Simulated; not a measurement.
**Photoemission of C(111) with NH2 on 25 % of the top atoms and H on the rest**

What would XPS and angle-resolved spectra of C(111) with NH2 on 25 % of the top atoms and H on the rest look like?

Program: an electronic-structure code. Level of theory: DFT, PBE, plane-wave PAW, scalar-relativistic; PAW set soft_1. Results are calculated unless marked as measured.

## 1. The structure

The cell holds 34 atoms: 9 H, 1 N and 24 C. Cell: a = 5.044 Å, b = 5.044 Å, c = 21.664 Å, α = 90.0°, β = 90.0°, γ = 60.0°. It derives from C. How the cell was made: terminated face; group: NH2; share of top atoms: 0.25; rest: H; oxygen in back bonds: 0; lower face: H. Regions: ad, 6 atoms (1 N and 5 H); L1, 4 atoms (4 C); L2, 4 atoms (4 C); L3, 4 atoms (4 C); mid, 4 atoms (4 C); rest, 12 atoms (8 C and 4 H). Vacuum lies along c.

## 2. Relaxation

The cut or typed positions aren't at rest, and spectra shift with geometry, so the relaxation comes first. 12 atoms are held to stand for the bulk. A dipole correction cancels the field between unlike faces.

input.yaml

```yaml
crystal:
  lattice:
    - [5.044499777, 0.0, 0.0]
    - [2.5222498885, 4.3686649563, 0.0]
    - [0.0, 0.0, 21.6636689229]
  atoms:
    - { symbol: H, position: [0.128217851, 0.068670865, 0.676878371] }
    - { symbol: H, position: [0.803111285, 0.068670865, 0.676878371] }
    - { symbol: "N", position: [0.0, 0.0, 0.653798254] }
    - { symbol: H, position: [0.5, 0.0, 0.635334161] }
    - { symbol: H, position: [0.0, 0.5, 0.635334161] }
    - { symbol: H, position: [0.5, 0.5, 0.635334161] }
    - { symbol: C, position: [0.0, 0.0, 0.588250724] }
    - { symbol: C, position: [0.5, 0.0, 0.588250724] }
    - { symbol: C, position: [0.0, 0.5, 0.588250724] }
    - { symbol: C, position: [0.5, 0.5, 0.588250724] }
    - { symbol: C, position: [0.833333333, 0.333333333, 0.564485031] }
    - { symbol: C, position: [0.333333333, 0.333333333, 0.564485031] }
    - { symbol: C, position: [0.833333333, 0.833333333, 0.564485031] }
    - { symbol: C, position: [0.333333333, 0.833333333, 0.564485031] }
    - { symbol: C, position: [0.833333333, 0.333333333, 0.493187952] }
    - { symbol: C, position: [0.333333333, 0.333333333, 0.493187952] }
    - { symbol: C, position: [0.833333333, 0.833333333, 0.493187952] }
    - { symbol: C, position: [0.333333333, 0.833333333, 0.493187952] }
    - { symbol: C, position: [0.166666667, 0.166666667, 0.469422259] }
    - { symbol: C, position: [0.666666667, 0.166666667, 0.469422259] }
    - { symbol: C, position: [0.166666667, 0.666666667, 0.469422259] }
    - { symbol: C, position: [0.666666667, 0.666666667, 0.469422259] }
    - { symbol: C, position: [0.166666667, 0.166666667, 0.398125181] }
    - { symbol: C, position: [0.666666667, 0.166666667, 0.398125181] }
    - { symbol: C, position: [0.166666667, 0.666666667, 0.398125181] }
    - { symbol: C, position: [0.666666667, 0.666666667, 0.398125181] }
    - { symbol: C, position: [0.0, 0.0, 0.374359488] }
    - { symbol: C, position: [0.5, 0.0, 0.374359488] }
    - { symbol: C, position: [0.0, 0.5, 0.374359488] }
    - { symbol: C, position: [0.5, 0.5, 0.374359488] }
    - { symbol: H, position: [0.0, 0.0, 0.323121629] }
    - { symbol: H, position: [0.5, 0.0, 0.323121629] }
    - { symbol: H, position: [0.0, 0.5, 0.323121629] }
    - { symbol: H, position: [0.5, 0.5, 0.323121629] }
kpoints:
  mp_grid: { grid: [6, 6, 1] }
scf:
  occupations: { method: fermi_dirac, width: 0.02 }
  n_extra_bands: 24
hamiltonian:
  xc: pbe
  pseudopotentials: { kind: paw, paw: { folder: soft_1 } }
output:
  forces: true
  write_potential: true
  volumetric_format: []
efield:
  axis: 3
  dipole_correction: true
relax:
  f_tol: 0.03
  max_steps: 70
  constraints: [{ sites: [22, 23, 24, 25, 26, 27, 28, 29, 30, 31, 32, 33] }]
```

Command:

```sh
> dft run input.yaml --threads 4 --pin off --max-ram 11264MiB --backend cpu --events-out ev --progress --plain --runs-dir out
```

Numbers of over 12 decimals in the logs are rounded to 6 here.

The program printed:

```text
scf.n_extra_bands = 24 over 55 filled bands (N_el = 110.0): the run solves 79 bands
Engine: dft, x86_64-unknown-linux-gnu
Pseudopotentials: kind: paw
Pseudopotential: H, paw, valence charge 1, recommended cutoff 420 eV (normal), soft_1/H.paw
Pseudopotential: N, paw, valence charge 5, recommended cutoff 420 eV (normal), soft_1/N.paw
Pseudopotential: C, paw, valence charge 4, recommended cutoff 420 eV (normal), soft_1/C.paw
Functional definition: PBE
  parameter kappa = 0.804
  parameter beta = 0.066725
  exchange = pbe_x(kappa = kappa, mu = beta*pi^2/3)
  correlation = pbe_c(beta = beta)
Crystal: 34 atoms, lattice volume = 477.418 Å³
Basis set: ecut = 420 eV, 9415 PW (Γ), exchange–correlation on 72×72×300 points (8 copies of the dense FFT grid, shifted against one another)
Bands: 79, of which v1, the nominal top of the filled ones, is band 55 counted from 1 (54 counted from 0)
Symmetry: 2 space group operations
Space group: Cm (ITA 8), of the structure as read, at distance tolerance 7.8e-5 Å
k-points: 13 of 36 (time reversal used)
Non-local potential: H, projectors of the file, l = 0: 2, l = 1: 1
Non-local potential: N, projectors of the file, l = 0: 2, l = 1: 2, l = 2: 1
Non-local potential: C, projectors of the file, l = 0: 2, l = 1: 2, l = 2: 1
PAW form: soft (Blöchl's): semilocal exchange-correlation on the pseudo side does not see the compensation charge
PAW one-centre angular grid: H, 110 points (default); XC on 64 Gauss nodes
PAW one-centre angular grid: N, 110 points (default); XC on 64 Gauss nodes
PAW one-centre angular grid: C, 110 points (default); XC on 64 Gauss nodes
Initial density: superposition of atomic densities (neutral atoms: chi_scale 0, normalization atom)
Initial wavefunctions: pseudopotential atomic-orbital guess
Functional: x = pbe(κ = 0.804, μ = 0.219515), c = pbe(β = 0.066725)
SCF iter   1: F=—  HF=-6561.515813 eV  |F-HF|=—  |Δ(HF+E_count)|=         —  Δρ=9.32e-2  dr2=3.82e1  ethr=3.10e-3  p=0.000 e·Å  D=1.89e-8 V/Å  ΔV_dip=-0.00 eV  dr2_dipole=3.59e-3  V_vac-E_F(+/−)=7.06/7.06 eV  ⟨swp⟩=9.4  Hψ=6581  notcnv=0  defer=104
efield: sawtooth ramp at fractional position 0.9500 (placed from the atoms, in the widest stretch of the axis that holds none; the zero of the levels goes with the place), width 0.1000; the density the first Hamiltonian is built on has a dipole p = 0.000 e·Å; the dipole correction subtracts the counter field D = 1.89e-8 V/Å, which shifts the + side's vacuum level by -0.00 eV against the − side's; the planar-averaged density in the ramp window peaks in size at 3.1e-6 e/Å³
preconditioner: auto → Resta (q_TF=auto, 2.136 Å⁻¹)  ε∞=2.1  [insulator: Δε(μ)=5.971 eV  Ē_g=16.698 eV  σ=0.020 eV  W_gap=1.00  n_scr=80 (ndim 8)  ℏωp=17.8 eV  f_vac=0.547  D(μ)=0.00/eV (n_scr^D=0)  ε∞_Penn≈2.1  vacuum switching on, ρ_ref=2.0e-2 e/Å³]
SCF iter   2: F=—  HF=-6549.990996 eV  |F-HF|=—  |Δ(HF+E_count)|=    1.15e1  Δρ=4.32e-2  dr2=6.36e0  ethr=3.10e-3  p=-0.026 e·Å  D=-9.82e-3 V/Å  ΔV_dip=0.21 eV  dr2_dipole=1.46e-2  V_vac-E_F(+/−)=3.72/3.50 eV  ⟨swp⟩=8.2  Hψ=2594  notcnv=0  defer=238
SCF iter   3: F=—  HF=-6548.213531 eV  |F-HF|=—  |Δ(HF+E_count)|=    1.78e0  Δρ=1.06e-2  dr2=4.73e-1  ethr=3.10e-3  p=0.109 e·Å  D=4.14e-2 V/Å  ΔV_dip=-0.90 eV  dr2_dipole=2.09e-2  V_vac-E_F(+/−)=2.11/3.01 eV  ⟨swp⟩=11.7  Hψ=3509  notcnv=0  defer=244
SCF iter   4: F=—  HF=-6548.142464 eV  |F-HF|=—  |Δ(HF+E_count)|=   7.11e-2  Δρ=3.11e-3  dr2=3.63e-2  ethr=4.30e-4  p=0.026 e·Å  D=9.81e-3 V/Å  ΔV_dip=-0.21 eV  dr2_dipole=5.25e-3  V_vac-E_F(+/−)=2.10/2.32 eV  ⟨swp⟩=7.6  Hψ=2229  notcnv=0  defer=257
SCF iter   5: F=—  HF=-6548.146075 eV  |F-HF|=—  |Δ(HF+E_count)|=   3.61e-3  Δρ=1.00e-3  dr2=4.16e-3  ethr=3.30e-5  p=0.069 e·Å  D=2.63e-2 V/Å  ΔV_dip=-0.57 eV  dr2_dipole=7.67e-4  V_vac-E_F(+/−)=2.01/2.58 eV  ⟨swp⟩=7.2  Hψ=1924  notcnv=0  defer=257
SCF iter   6: F=—  HF=-6548.147394 eV  |F-HF|=—  |Δ(HF+E_count)|=   1.32e-3  Δρ=3.47e-4  dr2=4.30e-4  ethr=3.78e-6  p=0.055 e·Å  D=2.08e-2 V/Å  ΔV_dip=-0.45 eV  dr2_dipole=6.55e-5  V_vac-E_F(+/−)=2.04/2.49 eV  ⟨swp⟩=5.7  Hψ=1898  notcnv=0  defer=247
SCF iter   7: F=—  HF=-6548.147723 eV  |F-HF|=—  |Δ(HF+E_count)|=   3.29e-4  Δρ=1.08e-4  dr2=4.95e-5  ethr=3.91e-7  p=0.059 e·Å  D=2.26e-2 V/Å  ΔV_dip=-0.49 eV  dr2_dipole=2.80e-6  V_vac-E_F(+/−)=2.03/2.52 eV  ⟨swp⟩=2.5  Hψ=1726  notcnv=0  defer=245
SCF iter   8: F=-6548.147758 eV  HF=-6548.147756 eV  |F-HF|=2.65e-6  |Δ(HF+E_count)|=   3.26e-5  Δρ=3.05e-5  dr2=2.57e-6  ethr=2.05e-8  p=0.059 e·Å  D=2.23e-2 V/Å  ΔV_dip=-0.48 eV  dr2_dipole=3.65e-8  V_vac-E_F(+/−)=2.03/2.52 eV  ⟨swp⟩=12.0  Hψ=9655  notcnv=0
SCF 1 converged in 8 iterations: F = -6548.147758 eV  dr2 = 2.57e-6
  greatest PAW one-centre occupation: 0.790 electrons in one spin orbital (limit 2), on the N atom at site 2 (counted from 0), in its partial waves of l = 0
relax step   1: F+E_penalty+E_count = -6548.14775819 eV  Δ(F+E_penalty+E_count) = +0.000e0 eV  max|allowed force component| = 3.953e0 eV/Å  Δτ_max = 0.0000 Å  (8 SCF iters, dr2 threshold 2.25e-5 eV, accepted)
Initial density: handed on by an earlier stage of this run
Initial wavefunctions: those handed on with the density
iter 1 solved again at ethr=1.66e-4 eV; its pass at ethr=3.10e-3 eV (dr2=1.83e-1 eV) is discarded
SCF iter   1: F=—  HF=-6548.629026 eV  |F-HF|=—  |Δ(HF+E_count)|=         —  Δρ=8.78e-3  dr2=1.80e-1  ethr=1.66e-4  p=0.059 e·Å  D=2.23e-2 V/Å  ΔV_dip=-0.48 eV  dr2_dipole=2.76e-4  V_vac-E_F(+/−)=2.06/2.54 eV  ⟨swp⟩=3.2  Hψ=4140  notcnv=0  defer=247
efield: sawtooth ramp at fractional position 0.9500 (handed on by an earlier solve), width 0.1000; the density the first Hamiltonian is built on has a dipole p = 0.059 e·Å; the dipole correction subtracts the counter field D = 2.23e-2 V/Å, which shifts the + side's vacuum level by -0.48 eV against the − side's; the planar-averaged density in the ramp window peaks in size at 7.9e-6 e/Å³
preconditioner: auto → Resta (q_TF=auto, 2.136 Å⁻¹)  ε∞=2.3  [insulator: Δε(μ)=2.187 eV  Ē_g=15.345 eV  σ=0.020 eV  W_gap=1.00  n_scr=80 (ndim 8)  ℏωp=17.8 eV  f_vac=0.572  D(μ)=0.00/eV (n_scr^D=0)  ε∞_Penn≈2.3  vacuum switching on, ρ_ref=1.7e-2 e/Å³]
SCF iter   2: F=—  HF=-6548.591783 eV  |F-HF|=—  |Δ(HF+E_count)|=   3.72e-2  Δρ=4.14e-3  dr2=2.88e-2  ethr=1.64e-4  p=0.049 e·Å  D=1.86e-2 V/Å  ΔV_dip=-0.40 eV  dr2_dipole=2.27e-4  V_vac-E_F(+/−)=2.11/2.52 eV  ⟨swp⟩=3.9  Hψ=1596  notcnv=0  defer=244
[...]
SCF iter   3: F=—  HF=-6548.697062 eV  |F-HF|=—  |Δ(HF+E_count)|=   3.26e-7  Δρ=5.23e-6  dr2=1.19e-7  ethr=4.71e-10  p=-0.008 e·Å  D=-2.97e-3 V/Å  ΔV_dip=0.06 eV  dr2_dipole=1.78e-9  V_vac-E_F(+/−)=2.39/2.33 eV  ⟨swp⟩=2.0  Hψ=1439  notcnv=0  defer=254
SCF iter   4: F=-6548.697063 eV  HF=-6548.697063 eV  |F-HF|=1.01e-9  |Δ(HF+E_count)|=   1.03e-7  Δρ=6.50e-7  dr2=2.69e-9  ethr=9.09e-11  p=-0.008 e·Å  D=-3.00e-3 V/Å  ΔV_dip=0.07 eV  dr2_dipole=2.83e-10  V_vac-E_F(+/−)=2.39/2.33 eV  ⟨swp⟩=10.0  Hψ=6823  notcnv=0
SCF 7 converged in 4 iterations: F = -6548.697063 eV  dr2 = 2.69e-9
relax step   7: F+E_penalty+E_count = -6548.69706254 eV  Δ(F+E_penalty+E_count) = -7.737e-7 eV  max|allowed force component| = 2.032e-2 eV/Å  Δτ_max = 0.0000 Å  (4 SCF iters, accepted)
NSCF: frozen V_eff on 13 k-points
the search or the solves at the SCF's close may have found levels that the self-consistency loop had missed (the run counts none). By its estimate they hold under 1e-12 electrons; where the run keeps them, the occupations were computed again with them
the band table was solved once a step of the walk had ended and its energy, with any forces and stress, was formed, with the checks that follow a solve (7925 applications of the Hamiltonian). They found nothing against the state; the energy, forces and stress were not computed again (output.eigenvalues in the input reference)
WARN: The output density's exchange-correlation potential varies sharply where the density is thin. Do not read a vacuum level from v_tot or v_xc, or from such a field of the output density. On a cell that repeats whose density bears no net charge and no dipole along the vacuum's axis use v_es (v_loc + v_h of the components); under efield.dipole_correction with no amplitude use v_es + v_field, which holds any externa [...]
SCF converged after 4 iterations
Free energy (F): -6548.697063 eV
Harris-Foulkes:  -6548.697063 eV  (|F-HF|=1.01e-9)
Internal energy: -6548.697063 eV  (E = F + TS)
E sigma→0 (E₀):  -6548.697063 eV
Fermi energy:    2.859873 eV
Dipole field:    D = -0.002986 V/Å  (p = -0.007878 e·Å, saw-weighted, corrected)
Work function:   Φ+ = 2.3947 eV   Φ− = 2.3299 eV
Levels:          The Fermi level and band energies are counted from a zero that moves with the ramp; work functions are not
--- Per-component energies (eV) ---
  E_band       = -755.815419
  E_kinetic    = 2407.560907
  E_local      = -81967.365362  (includes V_loc(G=0)·N_el)
  E_nonlocal   = 591.280123
  E_hartree    = 40008.122481
  E_xc         = -1283.366619
  E_vxc        = -1590.726226  (∫ρ·V_xc dr)
  E_paw        = -2533.461631  (= ΣΔE_a)
  E_vpaw       = -212.743124  (= ΣTr[D̂ρ^β])
  E_aug_tail   = -0.008258  (compensation charges beyond the density's cutoff)
  E_efield     = 0.000012  (sawtooth field / dipole correction)
  E_vefield    = -0.061238  (∫n·V_field dr)
  E_ewald      = 36228.541285
  E_smearing   = -0.000000  (= −TS)
  E_closure    = 0.000000  (closes the sum)
  Σ components = -6548.697063   (vs F -6548.697063, Δ=0.00e0)
--- Forces (eV/Å), atoms counted from 1 ---
  atom   1  H     -0.00428312     0.00105542    -0.00676330
  atom   2  H      0.00428312     0.00105542    -0.00676330
  atom   3  N      0.00000000     0.00906193    -0.00153200
  atom   4  H      0.00000000    -0.00372191     0.00072835
  atom   5  H     -0.00003093     0.00072937    -0.00002510
  atom   6  H      0.00003093     0.00072937    -0.00002510
  atom   7  C      0.00000000    -0.00188245     0.02031923
  atom   8  C      0.00000000     0.00209492     0.00118932
  atom   9  C      0.00643886    -0.00089374     0.00412558
  atom  10  C     -0.00643886    -0.00089374     0.00412558
  atom  11  C      0.00000000    -0.00538385    -0.00583670
  atom  12  C      0.00000000    -0.00317296     0.00008946
  atom  13  C     -0.00019436     0.00156770    -0.01006232
  atom  14  C      0.00019436     0.00156770    -0.01006232
  atom  15  C      0.00000000     0.00449200     0.00061193
  atom  16  C      0.00000000     0.00140092     0.00291416
  atom  17  C     -0.00775894    -0.00192971    -0.00200041
  atom  18  C      0.00775894    -0.00192971    -0.00200041
  atom  19  C      0.00012805    -0.00077857     0.00718920
  atom  20  C     -0.00012805    -0.00077857     0.00718920
  atom  21  C      0.00000000    -0.00249004    -0.00138954
  atom  22  C      0.00000000     0.00546545    -0.00241475
  atom  23  C     -0.01629974    -0.01499400    -0.91711244
  atom  24  C      0.01629974    -0.01499400    -0.91711244
  atom  25  C      0.00000000     0.01715551    -0.90654157
  atom  26  C      0.00000000     0.00664397    -0.80947052
  atom  27  C      0.00000000     0.00086406     0.75520790
  atom  28  C      0.00000000     0.00083576     0.78006110
  atom  29  C     -0.00026522    -0.00034273     0.78693181
  atom  30  C      0.00026522    -0.00034273     0.78693181
  atom  31  H      0.00000000    -0.00093423     0.10881850
  atom  32  H      0.00000000    -0.00131565     0.11024997
  atom  33  H     -0.00129780     0.00103229     0.11119515
  atom  34  H      0.00129780     0.00103229     0.11119515
  max |Σ_I F_I| component: 3.88e-5 eV/Å
--- Band table (eV; the first three rows and the last of 13) ---
  k-point 0: bands = [... 51 lower, 0.4198, 0.5251, 1.4788, 1.5128, 4.2036, 4.4068, 5.5581, 6.2106, ... 20 higher]
  k-point 1: bands = [... 51 lower, 0.0747, 0.1104, 0.8224, 1.2198, 4.3879, 4.5665, 5.7443, 6.3966, ... 20 higher]
  k-point 2: bands = [... 51 lower, -0.6243, -0.3239, 0.1468, 0.5660, 4.8849, 5.0378, 6.2684, 6.5341, ... 20 higher]
  k-point 12: bands = [... 51 lower, -0.7913, -0.5766, -0.2156, 0.2577, 5.5022, 5.5313, 6.3417, 6.4395, ... 20 higher]
--- Relaxed structure (7 steps of the walk, 6 accepted, 0 SCFs on fresh bases) ---
  F+E_penalty+E_count = -6548.69706254 eV   max|allowed force component| = 2.032e-2 eV/Å
  atoms:
    - { symbol: H, position: [0.115976, 0.089129, 0.675563] }
    - { symbol: H, position: [0.794895, 0.089129, 0.675563] }
    - { symbol: N, position: [0.010984, -0.021968, 0.657801] }
    - { symbol: H, position: [0.501342, -0.00268402, 0.638054] }
    - { symbol: H, position: [0.000423151, 0.504150, 0.638081] }
    - { symbol: H, position: [0.495427, 0.504150, 0.638081] }
    - { symbol: C, position: [0.000611228, -0.00122246, 0.589589] }
    - { symbol: C, position: [0.500180, -0.00036064, 0.587046] }
    - { symbol: C, position: [0.000164075, 0.499306, 0.587211] }
    - { symbol: C, position: [0.500530, 0.499306, 0.587211] }
    - { symbol: C, position: [0.833471, 0.333058, 0.564975] }
    - { symbol: C, position: [0.333393, 0.333213, 0.564540] }
    - { symbol: C, position: [0.833942, 0.832517, 0.564984] }
    - { symbol: C, position: [0.333541, 0.832517, 0.564984] }
    - { symbol: C, position: [0.833817, 0.332367, 0.493325] }
    - { symbol: C, position: [0.333452, 0.333096, 0.493083] }
    - { symbol: C, position: [0.833847, 0.833787, 0.493329] }
    - { symbol: C, position: [0.332365, 0.833787, 0.493329] }
    - { symbol: C, position: [0.166581, 0.166605, 0.469422] }
    - { symbol: C, position: [0.666814, 0.166605, 0.469422] }
    - { symbol: C, position: [0.166668, 0.666664, 0.469455] }
    - { symbol: C, position: [0.666700, 0.666599, 0.469692] }
    - { symbol: C, position: [0.1666666665, 0.166666667, 0.398125181] }
    - { symbol: C, position: [0.666667, 0.166666667, 0.398125181] }
    - { symbol: C, position: [0.1666666665, 0.666666667, 0.398125181] }
    - { symbol: C, position: [0.666667, 0.666666667, 0.398125181] }
    - { symbol: C, position: [0.0, 0.0, 0.374359] }
    - { symbol: C, position: [0.500000, 0.0, 0.374359] }
    - { symbol: C, position: [0.0, 0.5, 0.374359] }
    - { symbol: C, position: [0.500000, 0.5, 0.374359] }
    - { symbol: H, position: [0.0, 0.0, 0.323121629] }
    - { symbol: H, position: [0.500000, 0.0, 0.323121629] }
    - { symbol: H, position: [0.0, 0.5, 0.323121629] }
    - { symbol: H, position: [0.500000, 0.5, 0.323121629] }
```

It took 49 s on 4 threads of Intel Xeon Platinum 8375C at 2.90GHz (Ice Lake), shared host; peak memory 1.2 GiB.

The steps of the relaxation:

```
step  energy less that of the first step (eV)  largest force component (eV/Å)
   1                                   0.0000                          3.9529
   2                                  -0.4411                          1.1532
   3                                  -0.5329                          0.5938
   4                                  -0.5326                          0.5848
   5                                  -0.5463                          0.1780
   6                                  -0.5493                          0.0206
   7                                  -0.5493                          0.0203
```

Relaxation step 4 was tried and not accepted.

Forces are held to the 2 operations that the run works with; a distortion that breaks them can't arise in this run.

The atoms that moved most (Å):

```
atom      dx      dy      dz  length
  N3   0.000  -0.096   0.087   0.129
  H1  -0.010   0.089  -0.028   0.094
  H2   0.010   0.089  -0.028   0.094
  H6  -0.013   0.018   0.059   0.063
  H5   0.013   0.018   0.059   0.063
  H4   0.000  -0.012   0.059   0.060
  C7   0.000  -0.005   0.029   0.029
  C8   0.000  -0.002  -0.026   0.026
```

Numbers from this step:

| Item | Value |
| --- | --- |
| free energy | -6548.6971 eV |
| Fermi energy | 2.860 eV |
| symmetry operations | 2 |
| gap on the k-mesh | 2.691 eV |
| ionisation potential, upper face | 3.742 eV |
| upper vacuum level less the lowest empty level (Kohn–Sham affinity) | 1.051 eV |
| ionisation potential, lower face | 3.677 eV |

The relaxation ends 16 meV an atom lower, with a largest force component of 0.020 eV/Å on the free atoms.

(Part 1 of 4 ends here.)

[Logs are printed without paths, hosts, clocks, repeated set-up lines and the standing remarks that a program may print on its own settings, such as how far it seeks lower states.]

[Hosts, paths, dates, database ids (printed as entryN), source tags and the programs' standing remarks are cut or masked in the printed files.]

[Maps of the electrostatic potential energy from the program leave out the sawtooth potential of an applied field or a dipole correction, so their vacuum need not be flat; work functions include it.]
